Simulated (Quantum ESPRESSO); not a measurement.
# GaN: band edges, effective masses and transport

How do electrons and holes move in GaN? Find the band edges, their curvature and the transport coefficients against doping.

Method: DFT PBEsol, scalar-relativistic, plane waves, GBRV ultrasoft pseudopotentials, in Quantum ESPRESSO 7.5.

**1. Set-up**

It takes space group F-43m (No. 216, cubic). Conventional cell: a = 4.500 Å, b = 4.500 Å, c = 4.500 Å, α = 90.00°, β = 90.00°, γ = 90.00°. Ga has 4 N at 1.95 Å nearest. Nearest to N lie 4 Ga at 1.95 Å. Farther neighbours and most contacts between anions are not listed.

Coordinates:

```cif
data_structure
_symmetry_space_group_name_H-M 'P 1'
_symmetry_Int_Tables_number 1
_cell_length_a 3.1820
_cell_length_b 3.1820
_cell_length_c 3.1820
_cell_angle_alpha 60.000
_cell_angle_beta 60.000
_cell_angle_gamma 60.000
_cell_volume 22.78
loop_
_atom_site_label
_atom_site_type_symbol
_atom_site_fract_x
_atom_site_fract_y
_atom_site_fract_z
_atom_site_occupancy
Ga1 Ga 0.00000 0.00000 0.00000 1
N2 N 0.25000 0.25000 0.25000 1
```

**2. A first look on a coarse mesh**

A cheap first run: it tells metal from semiconductor and sets the mesh and the occupations of what follows.

File probe.in:

```
&CONTROL
  calculation = 'scf'
  prefix      = 'x'
  outdir      = './tmp'
  pseudo_dir  = './pseudo'
  tprnfor     = .true.
  tstress     = .true.
  verbosity   = 'high'
/
&SYSTEM
  ibrav       = 0
  nat         = 2
  ntyp        = 2
  ecutwfc     = 45.0
  ecutrho     = 270.0
  occupations = 'smearing'
  smearing    = 'gaussian'
  degauss     = 0.01
/
&ELECTRONS
  conv_thr         = 1.0d-07
  mixing_beta      = 0.7
  electron_maxstep = 100
/
ATOMIC_SPECIES
 Ga     69.7230  Ga.upf
 N      14.0070  N.upf
CELL_PARAMETERS angstrom
     0.000000000    2.250000000    2.250000000
     2.250000000    0.000000000    2.250000000
     2.250000000    2.250000000    0.000000000
ATOMIC_POSITIONS crystal
 Ga     0.000000000   0.000000000   0.000000000
 N      0.250000000   0.250000000   0.250000000
K_POINTS automatic
 8 8 8 0 0 0
```

Command:

```console
> OMP_NUM_THREADS=1 mpirun -n 8 pw.x -nk 8 -in probe.in > probe.out
```

Output:

```text
Program PWSCF v.7.5

     This program is part of the open-source Quantum ESPRESSO suite
     for quantum simulation of materials; please cite
         "P. Giannozzi et al., J. Phys.:Condens. Matter 21 395502 (2009);
         "P. Giannozzi et al., J. Phys.:Condens. Matter 29 465901 (2017);
         "P. Giannozzi et al., J. Chem. Phys. 152 154105 (2020);
     in publications or presentations arising from this work. More details at

     Message from routine setup:
     using ibrav=0 with symmetry is DISCOURAGED, use correct ibrav instead

     G-vector sticks info
     --------------------
     sticks:   dense  smooth     PW     G-vecs:    dense   smooth      PW
     Sum         673     439    151                11575     6231    1211

     Using Slab Decomposition

     bravais-lattice index     =            0
     lattice parameter (alat)  =       6.0131  a.u.
     unit-cell volume          =     153.7355 (a.u.)^3
     number of atoms/cell      =            2
     number of atomic types    =            2
     number of electrons       =        24.00
     number of Kohn-Sham states=           16
     kinetic-energy cutoff     =      45.0000  Ry
     charge density cutoff     =     270.0000  Ry
     scf convergence threshold =      1.0E-07
     mixing beta               =       0.7000
     number of iterations used =            8  plain     mixing
     Exchange-correlation= SLA  PW   PSX  PSC
                           (   1   4  10   8   0   0   0)

     celldm(1)=   6.013072  celldm(2)=   0.000000  celldm(3)=   0.000000
     celldm(4)=   0.000000  celldm(5)=   0.000000  celldm(6)=   0.000000

     crystal axes: (cart. coord. in units of alat)
               a(1) = (   0.000000   0.707107   0.707107 )
               a(2) = (   0.707107   0.000000   0.707107 )
               a(3) = (   0.707107   0.707107   0.000000 )

     reciprocal axes: (cart. coord. in units 2 pi/alat)
               b(1) = ( -0.707107  0.707107  0.707107 )
               b(2) = (  0.707107 -0.707107  0.707107 )
               b(3) = (  0.707107  0.707107 -0.707107 )

     PseudoPot. # 1 for Ga read from file:
     ./pseudo/Ga.upf
     Pseudo is Ultrasoft + core correction, Zval = 19.0
     Using radial grid of  871 points,  6 beta functions with:
                l(1) =   0
                l(2) =   0
                l(3) =   1
                l(4) =   1
                l(5) =   2
                l(6) =   2
     Q(r) pseudized with  8 coefficients,  rinner =    1.250   1.250   1.250
                                                       1.250   1.250

     PseudoPot. # 2 for N  read from file:
     ./pseudo/N.upf
     Pseudo is Ultrasoft + core correction, Zval =  5.0
     Using radial grid of  729 points,  4 beta functions with:
                l(1) =   0
                l(2) =   0
                l(3) =   1
                l(4) =   1
     Q(r) pseudized with  8 coefficients,  rinner =    0.900   0.900   0.900

     atomic species   valence    mass     pseudopotential
     Ga               19.00    69.72300     Ga( 1.00)
     N                 5.00    14.00700     N ( 1.00)

     24 Sym. Ops. (no inversion) found

                                    s                        frac. trans.

      isym =  1     identity

 cryst.   s( 1) = (     1          0          0      )
                  (     0          1          0      )
                  (     0          0          1      )

 cart.    s( 1) = (  1.0000000 -0.0000000  0.0000000 )
                  ( -0.0000000  1.0000000  0.0000000 )
                  ( -0.0000000  0.0000000  1.0000000 )

      isym =  2     180 deg rotation - cart. axis [0,0,1]

 cryst.   s( 2) = (     0          1         -1      )
                  (     1          0         -1      )
                  (     0          0         -1      )

 cart.    s( 2) = ( -1.0000000  0.0000000  0.0000000 )
                  (  0.0000000 -1.0000000  0.0000000 )
                  (  0.0000000 -0.0000000  1.0000000 )

      isym =  3     180 deg rotation - cart. axis [0,1,0]

 cryst.   s( 3) = (     0         -1          1      )
                  (     0         -1          0      )
                  (     1         -1          0      )

 cart.    s( 3) = ( -1.0000000 -0.0000000 -0.0000000 )
                  (  0.0000000  1.0000000 -0.0000000 )
                  (  0.0000000  0.0000000 -1.0000000 )

      isym =  4     180 deg rotation - cart. axis [1,0,0]

 cryst.   s( 4) = (    -1          0          0      )
                  (    -1          0          1      )
                  (    -1          1          0      )

 cart.    s( 4) = (  1.0000000  0.0000000 -0.0000000 )
                  ( -0.0000000 -1.0000000 -0.0000000 )
                  ( -0.0000000 -0.0000000 -1.0000000 )

      isym =  5     120 deg rotation - cart. axis [-1,-1,-1]

 cryst.   s( 5) = (     0          0          1      )
[...]
cart.    s( 5) = (  0.0000000  1.0000000 -0.0000000 )
[...]
isym =  6     120 deg rotation - cart. axis [-1,1,1]

 cryst.   s( 6) = (     1         -1          0      )
[...]
cart.    s( 6) = ( -0.0000000 -1.0000000 -0.0000000 )
[...]
isym =  7     120 deg rotation - cart. axis [1,1,-1]

 cryst.   s( 7) = (    -1          1          0      )
[...]
cart.    s( 7) = ( -0.0000000  1.0000000  0.0000000 )
[...]
isym =  8     120 deg rotation - cart. axis [1,-1,1]

 cryst.   s( 8) = (     0          0         -1      )
[...]
cart.    s( 8) = (  0.0000000 -1.0000000  0.0000000 )
[...]
isym =  9     120 deg rotation - cart. axis [1,1,1]

 cryst.   s( 9) = (     0          1          0      )
[...]
cart.    s( 9) = ( -0.0000000  0.0000000  1.0000000 )
[...]
isym = 10     120 deg rotation - cart. axis [-1,1,-1]

 cryst.   s(10) = (    -1          0          1      )
[...]
cart.    s(10) = (  0.0000000 -0.0000000  1.0000000 )
[...]
isym = 11     120 deg rotation - cart. axis [1,-1,-1]

 cryst.   s(11) = (     1          0         -1      )
[...]
cart.    s(11) = (  0.0000000  0.0000000 -1.0000000 )
[...]
isym = 12     120 deg rotation - cart. axis [-1,-1,1]

 cryst.   s(12) = (     0         -1          0      )
[...]
cart.    s(12) = ( -0.0000000 -0.0000000 -1.0000000 )
[...]
isym = 13     inv. 180 deg rotation - cart. axis [1,1,0]

[...]
occupation numbers
[...]
k =-0.2652-0.4419 0.4419 (   787 PWs)   bands (ev):

[...]
occupation numbers
[...]
k =-0.1768-0.3536 0.3536 (   784 PWs)   bands (ev):

[...]
occupation numbers
[...]
k =-0.0884-0.2652 0.2652 (   789 PWs)   bands (ev):

[...]
occupation numbers
[...]
k = 0.0000-0.1768 0.1768 (   799 PWs)   bands (ev):

[...]
occupation numbers
[...]
k = 0.3536 0.0000 0.0000 (   817 PWs)   bands (ev):

[...]
occupation numbers
[...]
k = 0.4419 0.0884-0.0884 (   786 PWs)   bands (ev):

[...]
occupation numbers
[...]
k =-0.1768-0.5303 0.5303 (   781 PWs)   bands (ev):

[...]
occupation numbers
[...]
k =-0.0884-0.4419 0.4419 (   782 PWs)   bands (ev):

[...]
occupation numbers
[...]
k = 0.0000-0.3536 0.3536 (   784 PWs)   bands (ev):

[...]
k = 0.5303-0.0000 0.0000 (   785 PWs)   bands (ev):

[...]
k =-0.0884-0.6187 0.6187 (   777 PWs)   bands (ev):

[...]
k = 0.0000-0.5303 0.5303 (   786 PWs)   bands (ev):

[...]
k =-0.7071 0.0000 0.0000 (   790 PWs)   bands (ev):

[...]
k = 0.3536 0.1768 0.0000 (   788 PWs)   bands (ev):

[...]
occupation numbers
[...]
k =-0.2652-0.4419 0.6187 (   786 PWs)   bands (ev):

[...]
occupation numbers
[...]
k =-0.1768-0.3536 0.5303 (   782 PWs)   bands (ev):

[...]
occupation numbers
[...]
k =-0.1768-0.5303 0.7071 (   772 PWs)   bands (ev):

[...]
occupation numbers
[...]
k =-0.0884-0.4419 0.6187 (   776 PWs)   bands (ev):

[...]
occupation numbers
[...]
k = 0.0000-0.3536 0.5303 (   779 PWs)   bands (ev):

[...]
occupation numbers
[...]
k =-0.7071 0.1768-0.0000 (   772 PWs)   bands (ev):

   -81.7248 -81.7247 -81.7245  -4.0570  -2.5283  -2.4017  -2.3267  -2.2562
    -0.4691   4.7514   7.4966   7.5322  15.2436  18.1939  22.1119  22.9998

     occupation numbers
     1.0000   1.0000   1.0000   1.0000   1.0000   1.0000   1.0000   1.0000
     1.0000   1.0000   1.0000   1.0000   0.0000   0.0000   0.0000   0.0000

          k =-0.7071 0.3536 0.0000 (   772 PWs)   bands (ev):

   -81.7247 -81.7247 -81.7246  -4.0557  -2.4923  -2.4646  -2.3051  -2.3019
    -0.3208   5.0006   7.0088   7.0532  16.8952  19.1679  20.9968  21.7197

     occupation numbers
     1.0000   1.0000   1.0000   1.0000   1.0000   1.0000   1.0000   1.0000
     1.0000   1.0000   1.0000   1.0000   0.0000   0.0000   0.0000   0.0000

     the Fermi energy is    11.5678 ev

!    total energy              =    -435.16894170 Ry
     estimated scf accuracy    <          3.9E-09 Ry
     smearing contrib. (-TS)   =      -0.00000000 Ry
     internal energy E=F+TS    =    -435.16894170 Ry

     The total energy is F=E-TS. E is the sum of the following terms:
     one-electron contribution =    -336.55094133 Ry
     hartree contribution      =     180.88503036 Ry
     xc contribution           =     -53.47091248 Ry
     ewald contribution        =    -226.03211826 Ry

     convergence has been achieved in   9 iterations

     Forces acting on atoms (cartesian axes, Ry/au):

     atom    1 type  1   force =    -0.00000000   -0.00000000   -0.00000000
     atom    2 type  2   force =     0.00000000    0.00000000    0.00000000
     The non-local contrib.  to forces
     atom    1 type  1   force =     0.00000000    0.00000000    0.00000000
     atom    2 type  2   force =     0.00000000    0.00000000   -0.00000000
     The ionic contribution  to forces
     atom    1 type  1   force =     0.00000000    0.00000000    0.00000000
     atom    2 type  2   force =     0.00000000   -0.00000000    0.00000000
     The local contribution  to forces
     atom    1 type  1   force =    -0.00000000   -0.00000000   -0.00000000
     atom    2 type  2   force =    -0.00000000   -0.00000000   -0.00000000
     The core correction contribution to forces
     atom    1 type  1   force =     0.00000000    0.00000000   -0.00000000
     atom    2 type  2   force =    -0.00000000   -0.00000000   -0.00000000
     The Hubbard contrib.    to forces
     atom    1 type  1   force =     0.00000000    0.00000000    0.00000000
     atom    2 type  2   force =     0.00000000    0.00000000    0.00000000
     The SCF correction term to forces
     atom    1 type  1   force =     0.00000000   -0.00000000    0.00000000
     atom    2 type  2   force =     0.00000000    0.00000000    0.00000000

     Total force =     0.000000     Total SCF correction =     0.000000

     Computing stress (Cartesian axis) and pressure

          total   stress  (Ry/bohr**3)                   (kbar)     P=       -7.87
  -0.00005353   0.00000000   0.00000000           -7.87        0.00        0.00
   0.00000000  -0.00005353   0.00000000            0.00       -7.87        0.00
   0.00000000   0.00000000  -0.00005353            0.00        0.00       -7.87

     kinetic stress (kbar)  21512.87     -0.00      0.00
                               -0.00  21512.87     -0.00
                                0.00     -0.00  21512.87

     local   stress (kbar)  -2540.10      0.00      0.00
                                0.00  -2540.10      0.00
                                0.00      0.00  -2540.10

     nonloc. stress (kbar)   9899.75      0.00      0.00
                                0.00   9899.75      0.00
                                0.00      0.00   9899.75

     hartree stress (kbar)  57694.56     -0.00      0.00
                               -0.00  57694.56      0.00
                                0.00      0.00  57694.56

     exc-cor stress (kbar)  -6678.77      0.00     -0.00
                                0.00  -6678.77     -0.00
                               -0.00     -0.00  -6678.77

     corecor stress (kbar)  -7801.64     -0.00      0.00
                               -0.00  -7801.64      0.00
                                0.00      0.00  -7801.64

     ewald   stress (kbar) -72094.55      0.00     -0.00
                                0.00 -72094.55     -0.00
                               -0.00     -0.00 -72094.55

     hubbard stress (kbar)      0.00      0.00      0.00
                                0.00      0.00      0.00
                                0.00      0.00      0.00

     DFT-D   stress (kbar)      0.00      0.00      0.00
[...]
XDM     stress (kbar)      0.00      0.00      0.00
[...]
dft-nl  stress (kbar)      0.00      0.00      0.00
                                0.00      0.00      0.00
                                0.00      0.00      0.00

     TS-vdW  stress (kbar)      0.00      0.00      0.00
                                0.00      0.00      0.00
                                0.00      0.00      0.00

     MDB     stress (kbar)      0.00      0.00      0.00
                                0.00      0.00      0.00
                                0.00      0.00      0.00

     3D-RISM stress (kbar)      0.00      0.00      0.00
                                0.00      0.00      0.00
                                0.00      0.00      0.00

     Writing all to output data dir ./tmp/x.save/ :
     XML data file, charge density, pseudopotentials, collected wavefunctions

   JOB DONE.
```

Wall time 2.8 s (8 MPI ranks of Arm Neoverse N1, shared host); peak memory 0.08 GiB; 21 s of CPU time.

Numbers from this step:

```
free energy                  : -5920.7751 eV
energy per atom              : -2960.3875 eV
volume per atom              : 11.39 Å³
pressure                     : -0.787 GPa
gap on the ground-state mesh : 1.714 eV
```

The cell starts near rest (-0.8 GPa), and the mesh shows a gap of 1.71 eV.

[end of part 1 of 5]

[Launcher and loader lines and one remark on files are left out of these logs.]

[Logs are printed without paths, hosts, clocks, repeated set-up lines and the standing remarks that a program may print on its own settings, such as how far it seeks lower states.]

[Hosts, paths, dates, database ids (printed as entryN), source tags and the programs' standing remarks are cut or masked in the printed files.]
